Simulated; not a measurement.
# Quasiparticle gap of SnSO (1T monolayer (Janus))

How far does one-shot GW move the PBE gap of SnSO (1T monolayer (Janus))?

Method: PBE, then G0W0 on it, plane waves, PAW.

## (1) Starting point

The cell holds 3 atoms: 1 Sn, 1 O and 1 S. Cell: a = 3.463 Å, b = 3.463 Å, c = 28.200 Å, α = 90.0°, β = 90.0°, γ = 120.0°. Vacuum lies along c.

The structure was relaxed with PBE. The runs that relaxed it are not among those shown. The Coulomb interaction is cut off across the vacuum.

## (2) Bands along the symmetry lines

Levels along a band path and on the mesh show where this functional puts the band edges.

This step: DFT, PBE, plane waves, PAW; PAW set soft_1.

File input.yaml:

```yaml
crystal:
  lattice:
    - [3.4627542036, 0.0, 0.0]
    - [-1.7313771018, 2.9988331074, 0.0]
    - [0.0, 0.0, 28.2]
  atoms:
    - { symbol: Sn, position: [0.0, 0.0, 0.5105366103] }
    - { symbol: O, position: [0.3333333333, 0.6666666667, 0.5439475184] }
    - { symbol: S, position: [0.6666666667, 0.3333333333, 0.4560524816] }
  periodic: [true, true, false]
kpoints:
  mp_grid: { grid: [6, 6, 1] }
  band_path:
    path:
      - [0, 0, 0]
      - [0.5, 0, 0]
      - [0.3333333333333, 0.3333333333333, 0]
      - [0, 0, 0]
    npoints: 10
hamiltonian:
  xc: pbe
  pseudopotentials: { kind: paw, paw: { folder: soft_1 } }
scf:
  occupations: { method: fermi_dirac, width: 0.02 }
  n_extra_bands: 5
output:
  eigenvalues: true
  write_density: true
  write_potential: true
  elf: true
  volumetric_format: npy
```

Command:

```sh
$ dft run input.yaml --threads 4 --pin off --max-ram 17510MiB --backend cpu --events-out ev --progress --plain --runs-dir out
```

Numbers of over 12 decimals in the logs are rounded to 6 here.

What it wrote:

```text
scf.n_extra_bands = 5 over 13 filled bands (N_el = 26.0): the run solves 18 bands
Engine: dft, aarch64-unknown-linux-gnu
Pseudopotentials: kind: paw
Pseudopotential: Sn, paw, valence charge 14, recommended cutoff 420 eV (normal), soft_1/Sn.paw
Pseudopotential: O, paw, valence charge 6, recommended cutoff 420 eV (normal), soft_1/O.paw
Pseudopotential: S, paw, valence charge 6, recommended cutoff 420 eV (normal), soft_1/S.paw
Functional definition: PBE
  parameter kappa = 0.804
  parameter beta = 0.066725
  exchange = pbe_x(kappa = kappa, mu = beta*pi^2/3)
  correlation = pbe_c(beta = beta)
Crystal: 3 atoms, lattice volume = 292.835 Å³
Basis set: ecut = 420 eV, 5741 PW (Γ)
Bands: 18, of which v1, the nominal top of the filled ones, is band 13 counted from 1 (12 counted from 0)
Symmetry: 6 space group operations
Space group: P3m1 (ITA 156), of the structure as read, at distance tolerance 6.6e-5 Å
k-points: 7 of 36 (time reversal used)
Non-local potential: Sn, projectors of the file, l = 0: 2, l = 1: 2, l = 2: 2, l = 3: 1
Non-local potential: O, projectors of the file, l = 0: 2, l = 1: 2, l = 2: 1
Non-local potential: S, projectors of the file, l = 0: 2, l = 1: 2, l = 2: 1
PAW form: soft (Blöchl's): semilocal exchange-correlation on the pseudo side does not see the compensation charge
PAW one-centre angular grid: Sn, 590 points (default); XC on 64 Gauss nodes
PAW one-centre angular grid: O, 110 points (default); XC on 64 Gauss nodes
PAW one-centre angular grid: S, 110 points (default); XC on 64 Gauss nodes
Initial density: superposition of atomic densities (neutral atoms: chi_scale 0, normalization atom)
Initial wavefunctions: pseudopotential atomic-orbital guess
Functional: x = pbe(κ = 0.804, μ = 0.219515), c = pbe(β = 0.066725)
SCF iter   1: F=—  HF=-7495.523143 eV  |F-HF|=—  |Δ(HF+E_count)|=         —  Δρ=4.68e-2  dr2=7.49e0  ethr=3.10e-3  ⟨swp⟩=16.6  Hψ=1319  notcnv=0
preconditioner: auto → none  [insulator: Δε(μ)=1.372 eV  Ē_g=17.630 eV  σ=0.020 eV  W_gap=1.00  n_scr=16 (ndim 8)  ℏωp=11.1 eV  f_vac=0.778  D(μ)=0.00/eV (n_scr^D=0)  ε∞_Penn≈1.4]
SCF iter   2: F=—  HF=-7495.299414 eV  |F-HF|=—  |Δ(HF+E_count)|=   2.24e-1  Δρ=5.69e-2  dr2=1.23e1  ethr=3.10e-3  ⟨swp⟩=5.6  Hψ=467  notcnv=0  defer=7
SCF iter   3: F=—  HF=-7493.948855 eV  |F-HF|=—  |Δ(HF+E_count)|=    1.35e0  Δρ=1.40e-2  dr2=2.93e0  ethr=3.10e-3  ⟨swp⟩=5.9  Hψ=443  notcnv=0  defer=6
SCF iter   4: F=—  HF=-7493.600596 eV  |F-HF|=—  |Δ(HF+E_count)|=   3.48e-1  Δρ=8.12e-3  dr2=1.91e-1  ethr=3.10e-3  ⟨swp⟩=3.7  Hψ=220  notcnv=0  defer=6
SCF iter   5: F=—  HF=-7493.587462 eV  |F-HF|=—  |Δ(HF+E_count)|=   1.31e-2  Δρ=3.20e-3  dr2=3.90e-2  ethr=7.35e-4  ⟨swp⟩=4.6  Hψ=350  notcnv=0  defer=6
SCF iter   6: F=—  HF=-7493.581998 eV  |F-HF|=—  |Δ(HF+E_count)|=   5.46e-3  Δρ=1.10e-3  dr2=5.68e-3  ethr=1.50e-4  ⟨swp⟩=4.1  Hψ=275  notcnv=0  defer=6
SCF iter   7: F=—  HF=-7493.581289 eV  |F-HF|=—  |Δ(HF+E_count)|=   7.08e-4  Δρ=2.02e-4  dr2=1.65e-4  ethr=2.19e-5  ⟨swp⟩=3.9  Hψ=260  notcnv=0  defer=6
SCF iter   8: F=—  HF=-7493.581328 eV  |F-HF|=—  |Δ(HF+E_count)|=   3.84e-5  Δρ=4.59e-5  dr2=7.78e-6  ethr=6.35e-7  ⟨swp⟩=3.4  Hψ=267  notcnv=0  defer=6
SCF iter   9: F=—  HF=-7493.581379 eV  |F-HF|=—  |Δ(HF+E_count)|=   5.16e-5  Δρ=1.43e-5  dr2=1.41e-6  ethr=2.99e-8  ⟨swp⟩=3.1  Hψ=266  notcnv=0  defer=6
SCF iter  10: F=—  HF=-7493.581379 eV  |F-HF|=—  |Δ(HF+E_count)|=   1.95e-7  Δρ=4.31e-6  dr2=1.82e-7  ethr=5.42e-9  ⟨swp⟩=2.6  Hψ=217  notcnv=0  defer=6
SCF iter  11: F=-7493.581379 eV  HF=-7493.581379 eV  |F-HF|=2.97e-9  |Δ(HF+E_count)|=   3.41e-8  Δρ=1.23e-6  dr2=3.61e-9  ethr=3.85e-10  ⟨swp⟩=15.3  Hψ=594  notcnv=0
SCF 1 converged in 11 iterations: F = -7493.581379 eV  dr2 = 3.61e-9
  greatest PAW one-centre occupation: 0.994 electrons in one spin orbital (limit 2), on the Sn atom at site 0 (counted from 0), in its partial waves of l = 2
NSCF: frozen V_eff on 31 k-points
WARN: The output density's exchange-correlation potential varies sharply where the density is thin. Do not read a vacuum level from v_tot or v_xc, or from such a field of the output density. On a cell that repeats whose density bears no net charge and no dipole along the vacuum's axis use v_es (v_loc + v_h of the components); under efield.dipole_correction with no amplitude use v_es + v_field, which holds any externa [...]
SCF converged after 11 iterations
Free energy (F): -7493.581379 eV
Harris-Foulkes:  -7493.581379 eV  (|F-HF|=2.97e-9)
Internal energy: -7493.581379 eV  (E = F + TS)
E sigma→0 (E₀):  -7493.581379 eV
Fermi energy:    -5.942325 eV
--- Per-component energies (eV) ---
  E_band       = -474.321706
  E_kinetic    = 441.253049
  E_local      = -36289.032871  (includes V_loc(G=0)·N_el)
  E_nonlocal   = 231.877568
  E_hartree    = 17887.031126
  E_xc         = -284.884034
  E_vxc        = -252.578436  (∫ρ·V_xc dr)
  E_paw        = -5143.145916  (= ΣΔE_a)
  E_vpaw       = -379.905021  (= ΣTr[D̂ρ^β])
  E_aug_tail   = 0.001015  (compensation charges beyond the density's cutoff)
  E_ewald      = 15663.318683
  E_smearing   = -0.000000  (= −TS)
  E_closure    = 0.000000  (closes the sum)
  Σ components = -7493.581379   (vs F -7493.581379, Δ=0.00e0)
--- Band table (eV; the first three rows and the last of 7) ---
  k-point 0: bands = [... 9 lower, -9.0106, -7.9746, -6.3767, -6.3767, -5.5218, -1.7730 (-1.7730°), -0.4259 (-0.4306°), -0.2252, ... 1 higher]
  k-point 1: bands = [... 9 lower, -9.2872, -7.8901, -7.6725, -6.5983, -4.6407, -1.5036 (-1.5035°), -0.1905 (-0.1917°), 0.2080, ... 1 higher]
  k-point 2: bands = [... 9 lower, -9.8118, -8.8375, -7.6090, -6.9280, -4.1490, -1.8036, 0.1937 (0.1937°), 1.2478, ... 1 higher]
  k-point 6: bands = [... 9 lower, -10.3908, -10.0076, -7.8067, -7.3797, -3.4369, -0.3365, 0.5569, 0.7769, ... 1 higher]
  ° read free of the cell's end (the report's vacuum.weakly_bound_levels)
```

The job ended after 4.2 s (4 threads of Arm Neoverse V1, shared host; peak memory 0.48 GiB).

Numbers from this step:

- filled bands: 13
- gap: 0.8549 eV
- valence top at: Γ
- conduction bottom at: Γ
- least direct gap: 0.8549 eV
- cell height: 28.20 Å
- thickness between outer atoms: 2.479 Å
- ionisation potential (top face): 6.432 eV
- electron affinity (top face): 5.577 eV

Over mesh and path the gap is 0.855 eV, direct, at k = Γ. The program's warnings for this run: xc potential rough in thin density.

Electronic bands along the path, in eV, zero at the top of the highest nominally filled band:

```tsv
point	band 10	band 11	band 12	band 13	band 14	band 15	band 16	band 17
Γ	-2.63	-1.60	0.00	0.00	0.85	4.60	5.95	6.15
halfway	-3.18	-2.17	-1.30	-0.40	2.22	4.51	6.53	7.10
M	-3.68	-2.43	-1.17	-0.68	1.84	4.92	6.72	7.26
halfway	-4.12	-2.74	-1.29	-1.06	2.47	5.99	6.66	7.24
K	-4.01	-3.63	-1.43	-1.00	2.94	6.04	6.93	7.15
halfway	-3.59	-2.06	-1.36	-0.86	2.49	5.04	6.52	7.50
Γ	-2.63	-1.60	0.00	0.00	0.85	4.60	5.95	6.15
```

ELF in the ca plane at fractional y = 0.000, with atoms of Sn within 0.2 Å of it. It is the smooth field of the valence electrons, not physical close to the nuclei.

Values, 5 rows by 16 columns, each cell a mean:
```
0.00 0.00 0.00 0.00 0.00 0.01 0.07 0.22 0.13 0.15 0.09 0.01 0.00 0.00 0.00 0.00
0.00 0.00 0.00 0.00 0.00 0.09 0.49 0.63 0.27 0.25 0.23 0.04 0.00 0.00 0.00 0.00
0.00 0.00 0.00 0.00 0.01 0.17 0.68 0.75 0.28 0.33 0.37 0.07 0.00 0.00 0.00 0.00
0.00 0.00 0.00 0.00 0.00 0.05 0.35 0.51 0.25 0.22 0.17 0.02 0.00 0.00 0.00 0.00
0.00 0.00 0.00 0.00 0.00 0.00 0.03 0.17 0.09 0.13 0.09 0.00 0.00 0.00 0.00 0.00
```
Columns run along c (16.0 Å, from fractional 0.20 to 0.77 of the cell), rows up along a (3.5 Å). Atoms in or near the plane, at fractional coordinates: Sn at (0.51, 0.00).

Electrostatic potential energy in the ca plane at fractional y = 0.000, with atoms of Sn within 0.2 Å of it. With pseudopotentials it is smooth inside the atoms' cores, unlike the true potential.

Ten even steps from '0' (-28 eV) to '9' (0 eV), each cell a mean:
```
99999999999999999999840484047999999999999999
99999999999999999999862000268999999999999999
99999999999999999998876434689999999999999999
99999999999999999987777777889999999999999999
99999999999999999987678888889999999999999999
99999999999999999988777666789999999999999999
99999999999999999998874101478999999999999999
99999999999999999999850131058999999999999999
99999999999999999999740796047899999999999999
```
Columns run along c (16.0 Å, from fractional 0.20 to 0.77 of the cell; values clipped at the 3rd and 97th percentile), rows up along a (3.5 Å). Atoms in or near the plane, at fractional coordinates: Sn at (0.51, 0.00).

## (3) G0W0 on the 6×6×1 mesh

G0W0 replaces the xc potential by a self-energy built once from the orbitals of the start. Levels are corrected in the window of bands that the input names, at points of the mesh.

This step: G0W0 on PBE, plane waves, PAW; PAW set soft_1.

input.yaml, the sections that differ from step 2:

```yaml
kpoints:
  mp_grid: { grid: [6, 6, 1] }
scf:
  occupations: { method: fixed }
  convergence: { dr2_threshold: 1.0e-10 }
gw:
  n_empty_bands: 567
  ecut_chi: 90.0
  qp_bands: [v2, c2]
  qp_kpoints: band_edges
  screening: { model: contour_deformation }
# crystal, hamiltonian: as in step 2
# output: removed
```

What it wrote:

```text
[...]
Crystal: 3 atoms, lattice volume = 292.835 Å³
Basis set: ecut = 420 eV, 5741 PW (Γ)
Bands: 17, of which v1, the nominal top of the filled ones, is band 13 counted from 1 (12 counted from 0)
Symmetry: 6 space group operations
[...]
k-points: 7 of 36 (time reversal used)
[...]
SCF iter   1: F=—  HF=-7495.525170 eV  |F-HF|=—  |Δ(HF+E_count)|=         —  Δρ=4.68e-2  dr2=7.50e0  ethr=3.10e-3  ⟨swp⟩=7.6  Hψ=748  notcnv=0  defer=14
[...]
SCF iter  14: F=-7493.581379 eV  HF=-7493.581379 eV  |F-HF|=3.46e-11  |Δ(HF+E_count)|=  2.55e-11  Δρ=5.81e-8  dr2=3.41e-11  ethr=1.00e-12  ⟨swp⟩=1.9  Hψ=290  notcnv=0
SCF 1 converged in 14 iterations: F = -7493.581379 eV  dr2 = 3.41e-11
[...]
NSCF: frozen V_eff on 7 k-points
G₀W₀ screening: q 1/7
[... further progress lines ...]
SCF converged after 14 iterations
Free energy (F): -7493.581379 eV
[...]
Internal energy: -7493.581379 eV  (E = F + TS)
E sigma→0 (E₀):  -7493.581379 eV
Fermi energy:    -6.376686 eV
[...]
--- Band table (eV; the first three rows and the last of 7) ---
  k-point 0: bands = [... 9 lower, -9.0106, -7.9746, -6.3767, -6.3767, -5.5218, -1.7730 (-1.7730°), -0.4259, -0.2252]
  k-point 1: bands = [... 9 lower, -9.2872, -7.8901, -7.6725, -6.5983, -4.6407, -1.5035 (-1.5035°), -0.1905, 0.2080]
  k-point 2: bands = [... 9 lower, -9.8118, -8.8375, -7.6090, -6.9280, -4.1490, -1.8036, 0.1937, 1.2478]
  k-point 6: bands = [... 9 lower, -10.3908, -10.0076, -7.8067, -7.3797, -3.4369, -0.3364, 0.5569, 0.7769]
  ° read free of the cell's end (the report's vacuum.weakly_bound_levels)
--- G₀W₀: contour deformation, 7 samples at zero and on the imaginary axis and 3 off it, 36 q-points, 567 empty bands' worth ---
  eigenvalues of the whole cell's RPA ε∞ on this k-mesh (on a slab, of 1 + 4πα/V) = 1.1336, 2.3106, 2.3106; static W/v taken at q = 0 is 0.616257
  gw.qp_kpoints: band_edges: 5 of 7 stored k-points solved, in 1 pass; an edge of the gap read off the rows below is read off those points alone
    valence top: of the k-points left out ik 4 came nearest to being solved in a further pass, in band 13 (counted from 1, as in the quasiparticle table): it holds the edge there only if its correction is more favourable than any solved in that band by at least 0.537 eV; those differ by 0.327 eV
    conduction bottom: of the k-points left out ik 4 came nearest to being solved in a further pass, in band 14 (counted from 1, as in the quasiparticle table): it holds the edge there only if its correction is more favourable than any solved in that band by at least 1.639 eV; those differ by 0.647 eV
  `?` marks the rows in doubt; gw_qp.tsv's column doubts and the gw_qp event give each row's grounds
    ik  band        ε_KS         Σx   Σc(E_QP)       V_xc       Z   E_QP_lin       E_QP  E_QP is
     0    12     -6.3767   -18.7639     1.5809   -16.2125  0.7139    -7.1110    -7.3471  root ?
     0    13     -6.3767   -18.7639     1.5809   -16.2125  0.7139    -7.1110    -7.3471  root ?
     0    14     -5.5218   -10.6825    -2.8588   -14.1375  0.7532    -4.8755    -4.9256  root
     0    15     -1.7730    -9.3143    -3.8550   -13.8538  0.7560    -0.9957    -1.0885  root ?
     1    12     -7.6725   -22.0566     3.6677   -17.7668  0.6824    -8.3575    -8.2946  root ?
     1    13     -6.5983   -19.0075     1.7092   -16.3295  0.7103    -7.3201    -7.5672  root ?
     1    14     -4.6407   -11.9708    -2.7875   -15.7950  0.7389    -3.8013    -3.6041  root ?
     1    15     -1.5035    -8.6186    -3.6705   -13.3284  0.7522    -0.7161    -0.4643  root ?
     2    12     -7.6090   -22.0945     3.7850   -17.6713  0.6832    -8.3159    -8.2472  root ?
     2    13     -6.9280   -19.5189     1.9547   -16.6022  0.7043    -7.6366    -7.8899  root ?
     2    14     -4.1490   -12.4593    -3.1238   -16.7080  0.7331    -3.1781    -3.0241  root ?
     2    15     -1.8036    -8.0035    -3.8856   -12.5500  0.7495    -1.0653    -1.1426  root ?
     3    12     -7.5468   -21.0796     3.3448   -17.0755  0.6868    -8.2843    -8.2060  root ?
     3    13     -7.0594   -19.7348     2.0569   -16.7183  0.7020    -7.7650    -8.0190  root ?
     3    14     -4.5361   -12.0423    -2.9565   -16.0980  0.7402    -3.6071    -3.4369  root ?
     3    15     -1.4572    -7.8751    -3.9977   -12.5366  0.7558    -0.7116    -0.7934  root ?
     6    12     -7.8067   -22.7927     4.2488   -17.9133  0.6728    -8.5049    -8.4373  root ?
     6    13     -7.3797   -19.9936     2.5956   -16.7550  0.6965    -8.0940    -8.0227  root ?
     6    14     -3.4369   -13.2659    -3.4326   -17.9420  0.7155    -2.3074    -2.1934  root ?
     6    15     -0.3364    -8.6525    -3.8360   -13.5906  0.7528     0.5553     0.7657  root ?
```

Elapsed: 6.6 min, on 4 threads; peak memory 5.7 GiB.

Numbers from this step:

- bands summed: 580
- plane waves in the screening matrix: 589
- q-points in the mesh: 36
- G0W0 gap over the corrected points: 2.422 eV
- k of the valence top: 0, 0, 0
- k of the conduction bottom: 0, 0, 0
- starting gap on the mesh: 0.8549 eV
- Z at the valence top: 0.7139
- Z at the conduction bottom: 0.7532
- least direct G0W0 gap over the corrected points: 2.422 eV

Over 5 of 7 irreducible mesh points the G0W0 gap is 2.422 eV, direct, at k = Γ. The PBE gap of this run on the mesh is 0.855 eV. The two states that bound the G0W0 gap lie that far apart at the start, so the correction of the gap is 2.422 − 0.855 = +1.567 eV. The program marks 19 of the 20 corrected levels as in doubt (energies apart, Σc rises), among them the valence top.

Labels follow the order of the start: v1 is the top filled band, c1 the lowest empty one; levels that stay degenerate share a row, the window can cut a multiplet, doubted levels are not marked in this list, bands outside the window were not corrected, and the list may be a part of the corrected levels. The levels before and after the correction (eV, zero at the valence-band top of each column):

```tsv
	conduction bottom	valence top
Kohn-Sham	0.85	0.00
G0W0	2.42	0.00
```

```tsv
	level	occupation	energy (eV)
Kohn-Sham	Γ v2-v1	2	0.000
Kohn-Sham	Γ c1	0	0.855
Kohn-Sham	Γ c2	0	4.604
G0W0	Γ v2-v1	2	0.000
G0W0	Γ c1	0	2.422
G0W0	Γ c2	0	6.259
```

The parts of the quasiparticle energy for the two states that bound the G0W0 gap, in eV on the run's own scale (QP = start + Σx + Σc − Vxc, with Σc at the quasiparticle energy):

```tsv
edge	k	band	start	Σx	Σc	Vxc	Z	QP
valence top	Γ	12	−6.377	−18.764	1.581	−16.212	0.714	−7.347
conduction bottom	Γ	14	−5.522	−10.682	−2.859	−14.137	0.753	−4.926
```

(Part 1 of 2 ends here.)

[Paths, hosts, dates, memory and timing lines, banners, echoed tables and standing remarks are left out of the program output.]

[Logs are printed without paths, hosts, clocks, repeated set-up lines and the standing remarks that a program may print on its own settings, such as how far it seeks lower states.]

[Runs of the session that timed out or met a known fault of the program may be left out.]

[Cells called generated may have been cut or substituted from an entry of the Crystallography Open Database or the Materials Project.]

[Hosts, paths, dates, database ids (printed as entryN), source tags and the programs' standing remarks are cut or masked in the printed files.]
